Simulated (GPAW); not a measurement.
Two runs on SnO2 (1T monolayer).

The cell holds 3 atoms: 1 Sn and 2 O. Cell: a = 3.154 Å, b = 3.154 Å, c = 13.400 Å, α = 90.0°, β = 90.0°, γ = 120.0°. Vacuum lies along c.

```xyz
3
Lattice="3.1538 0.0000 0.0000 -1.5769 2.7313 0.0000 0.0000 0.0000 13.4000" Properties=species:S:1:pos:R:3
Sn    0.0000    0.0000    6.7000
O     0.0000    1.8208    7.6885
O     1.5769    0.9104    5.7115
```

The structure was relaxed with LDA. The runs that relaxed it are not among those shown.

The first (GPAW, one-shot HSE06 on LDA, PAW, 9×9×1 mesh, static) moved the gap on the mesh from 3.01 eV to 4.85 eV.

What gap does the second give (GPAW, one-shot PBE0 on LDA, PAW, 9×9×1 mesh, static)?

5.59 eV, that is +0.75 eV from the first. A hybrid holds a fixed share of exchange, and no screening is computed.

Wall times in the study that this comes from, which may hold more runs than are used here (GPAW, SnO2, 3 atoms, cutoff 600 eV), all on 4 MPI ranks of Arm Neoverse V1, shared host:

| run | level | k-mesh | wall time |
| --- | --- | --- | --- |
| SCF | LDA | 12×12×1 | 11 s |
| hybrid levels | HSE06 on LDA | 9×9×1 | 5 s |
| hybrid levels | PBE0 on LDA | 9×9×1 | 5.8 s |

Each time is that of one step. Some steps read the files of earlier runs, which need not all be listed here.

[Paths, hosts, dates, memory and timing lines, banners, echoed tables and standing remarks are left out of the program output.]

[Logs are printed without paths, hosts, clocks, repeated set-up lines and the standing remarks that a program may print on its own settings, such as how far it seeks lower states.]

[Runs of the session that timed out or met a known fault of the program may be left out.]

[Hosts, paths, dates, database ids (printed as entryN), source tags and the programs' standing remarks are cut or masked in the printed files.]
